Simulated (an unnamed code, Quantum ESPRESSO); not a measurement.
# 1T-NiSe2, layer by layer, part 8 of 9

Aim: screening, gap and ionisation potential of 1T-NiSe2 against the number of layers.

Quantum ESPRESSO 7.5; plane-wave DFT, PBEsol, GBRV ultrasoft pseudopotentials; geometry by the unnamed code with PAW datasets.

So far. Step 14 (Bands along a path, 2 layers: no field): By band count these two levels touch or overlap: there is no gap, and they are no band edges. Step 17 (Self-consistent run, 3 layers: no field): By band count these two levels touch or overlap: there is no gap, and they are no band edges.

### Step 19. Ground state, 3 layers: field 0.1 V/Å

Contents of n3.f1.in:

```
&control
  prefix = 'n3.f1'
  outdir = './out'
  pseudo_dir = './pseudo'
  calculation = 'scf'
  tprnfor = .true.
  tefield = .true.
  dipfield = .true.
/
&system
  ibrav = 0
  nat = 9
  ntyp = 2
  ecutwfc = 40
  ecutrho = 200
  occupations = 'smearing'
  smearing = 'fd'
  degauss = 0.004
  edir = 3
  emaxpos = 0.97
  eopreg = 0.04
  eamp = 0.00194469
  nbnd = 49
/
&electrons
  conv_thr = 1e-09
  mixing_beta = 0.4
  electron_maxstep = 120
  mixing_mode = 'plain'
  startingpot = 'file'
/
ATOMIC_SPECIES
  Se  78.9710  se_pbesol_v1.uspp.F.UPF
  Ni  58.6934  ni_pbesol_v1.4.uspp.F.UPF
CELL_PARAMETERS angstrom
  3.53689109693389 0.00000000000000 0.00000000000000
  -1.76844554846695 3.06303754036376 0.00000000000000
  0.00000000000000 0.00000000000000 30.32445209660000
ATOMIC_POSITIONS crystal
  Se  0.666666666667 0.333333333333 0.301669936926
  Ni  0.000000000000 -0.000000000000 0.342874547817
  Se  0.333333333333 0.666666666667 0.382978555356
  Se  0.666666666667 0.333333333333 0.459296901552
  Ni  0.000000000000 -0.000000000000 0.500000432499
  Se  0.333333333333 0.666666666667 0.540704057162
  Se  0.666666666667 0.333333333333 0.617020992407
  Ni  -0.000000000000 -0.000000000000 0.657125161258
  Se  0.333333333333 0.666666666667 0.698329415023
K_POINTS automatic
  12 12 1 0 0 0
```

Command:

```bash
cp -r out/n3.f0.save out/n3.f1.save
OMP_NUM_THREADS=1 mpirun -n 4 pw.x -nk 4 -in n3.f1.in > n3.f1.out
```

The log of the run:

```text
[banner, memory and clock lines left out]
Program PWSCF v.7.5 starts
[...]
number of electrons       =        90.00
     number of Kohn-Sham states=           49
     kinetic-energy cutoff     =      40.0000  Ry
     charge density cutoff     =     200.0000  Ry
[...]
number of k points=    74  Fermi-Dirac smearing, width (Ry)=  0.0040
[...]
Dense  grid:   105581 G-vectors     FFT dimensions: (  32,  32, 270)
[...]
The initial density is read from file :
[...]
negative rho (up, down):  1.528E-03 0.000E+00
[...]
Starting wfcs are   63 randomized atomic wfcs
[...]
negative rho (up, down):  1.501E-03 0.000E+00
[...]
estimated scf accuracy    <       2.50431860 Ry
[...]
negative rho (up, down):  1.904E-03 0.000E+00
[...]
estimated scf accuracy    <    5925.05217434 Ry
[...]
negative rho (up, down):  4.034E-03 0.000E+00
[...]
estimated scf accuracy    <     246.98371774 Ry
[...]
negative rho (up, down):  2.678E-03 0.000E+00
[...]
estimated scf accuracy    <       4.20051057 Ry
[...]
negative rho (up, down):  1.589E-03 0.000E+00
[...]
estimated scf accuracy    <       0.06611200 Ry
[...]
negative rho (up, down):  1.005E-03 0.000E+00
[...]
estimated scf accuracy    <       0.08081391 Ry
[...]
negative rho (up, down):  7.996E-04 0.000E+00
[...]
estimated scf accuracy    <       0.06141805 Ry
[...]
negative rho (up, down):  7.483E-04 0.000E+00
[...]
estimated scf accuracy    <       0.02774160 Ry
[...]
negative rho (up, down):  7.508E-04 0.000E+00
[...]
estimated scf accuracy    <       0.01860182 Ry
[...]
negative rho (up, down):  7.708E-04 0.000E+00
[...]
estimated scf accuracy    <       0.01175339 Ry
[...]
negative rho (up, down):  9.286E-04 0.000E+00
[...]
estimated scf accuracy    <       0.00326641 Ry
[...]
negative rho (up, down):  8.403E-04 0.000E+00
[...]
estimated scf accuracy    <       0.03441564 Ry
[...]
negative rho (up, down):  9.697E-04 0.000E+00
[...]
estimated scf accuracy    <       0.00078219 Ry
[...]
negative rho (up, down):  9.669E-04 0.000E+00
[...]
estimated scf accuracy    <       0.00021735 Ry
[...]
negative rho (up, down):  1.154E-03 0.000E+00
[...]
estimated scf accuracy    <       0.00157647 Ry
[...]
negative rho (up, down):  1.313E-03 0.000E+00
[...]
estimated scf accuracy    <       0.00012521 Ry
[...]
negative rho (up, down):  1.282E-03 0.000E+00
[...]
estimated scf accuracy    <       0.00002397 Ry
[...]
negative rho (up, down):  1.418E-03 0.000E+00
[...]
estimated scf accuracy    <       0.00008756 Ry
[...]
negative rho (up, down):  1.430E-03 0.000E+00
[...]
estimated scf accuracy    <       0.00000969 Ry
[...]
negative rho (up, down):  1.552E-03 0.000E+00
[...]
estimated scf accuracy    <       0.00001584 Ry
[...]
negative rho (up, down):  1.540E-03 0.000E+00
[...]
estimated scf accuracy    <       0.00000061 Ry
[...]
negative rho (up, down):  1.532E-03 0.000E+00
[...]
estimated scf accuracy    <       0.00000011 Ry
[...]
negative rho (up, down):  1.533E-03 0.000E+00
[...]
estimated scf accuracy    <       0.00000001 Ry
[...]
negative rho (up, down):  1.528E-03 0.000E+00
[...]
estimated scf accuracy    <       0.00000005 Ry
[...]
negative rho (up, down):  1.528E-03 0.000E+00
[...]
estimated scf accuracy    <       0.00000003 Ry
[...]
negative rho (up, down):  1.529E-03 0.000E+00
[...]
estimated scf accuracy    <          3.8E-09 Ry
[...]
negative rho (up, down):  1.528E-03 0.000E+00
[...]
estimated scf accuracy    <          4.3E-09 Ry
[...]
negative rho (up, down):  1.528E-03 0.000E+00
[...]
Computed dipole along edir(3) :
        Dipole                0.1633 Ry au,          0.4150 Debye
        Dipole field          0.0009 Ry au,
        E field amplitude [Ha a.u.]:  1.9447E-03
        Potential amp.        0.1122 Ry
        Total length         55.0127 bohr
[...]
the Fermi energy is     2.1119 ev
!    total energy              =   -1289.27219390 Ry
     estimated scf accuracy    <          3.9E-10 Ry
     smearing contrib. (-TS)   =      -0.00362519 Ry
     internal energy E=F+TS    =   -1289.26856871 Ry
[...]
one-electron contribution =   -8373.52855734 Ry
     hartree contribution      =    4201.83842162 Ry
     xc contribution           =    -281.97414282 Ry
     ewald contribution        =    3164.39619371 Ry
     electric field correction =      -0.00048389 Ry
     convergence has been achieved in  28 iterations
     negative rho (up, down):  1.528E-03 0.000E+00
[...]
Total force =     0.023407     Total SCF correction =     0.000132
[...]
```

This step gave:

| Property | Result |
| --- | --- |
| free energy | -17541.4418 eV |
| energy at zero smearing | -17541.4172 eV |
| Fermi energy | 2.112 eV |
| dipole along the normal | 0.08640 e·Å |
| valence top, on the run's zero | 3.283 eV |
| conduction bottom, on the run's zero | 1.991 eV |

By band count these two levels touch or overlap: there is no gap, and they are no band edges.

### Step 20. Electrostatic potential, 3 layers

Contents of n3.f1.pot.in:

```
&inputpp
  prefix = 'n3.f1'
  outdir = './out'
  filplot = 'n3.f1.pot.dat'
  plot_num = 11
/
```

Command:

```bash
OMP_NUM_THREADS=1 mpirun -n 4 pp.x -in n3.f1.pot.in > n3.f1.pot.out
```

Read from the output:

```
slope of the potential above                                          : 0.1001 eV/Å
upper vacuum line continued to the top atoms, over the Fermi level    : 5.024 eV
slope of the potential below                                          : 0.09992 eV/Å
lower vacuum line continued to the bottom atoms, over the Fermi level : 5.264 eV
```

The slope in the vacuum is 0.100 eV/Å for an applied 0.10 V/Å, as it should be.

(Part 8 of 9 ends here.)

[Logs are printed without paths, hosts, clocks, repeated set-up lines and the standing remarks that a program may print on its own settings, such as how far it seeks lower states.]

[Hosts, paths, dates, database ids (printed as entryN), source tags and the programs' standing remarks are cut or masked in the printed files.]

[Maps of the electrostatic potential energy from the unnamed code leave out the sawtooth potential of an applied field or a dipole correction, so their vacuum need not be flat; planar profiles and work functions include it.]
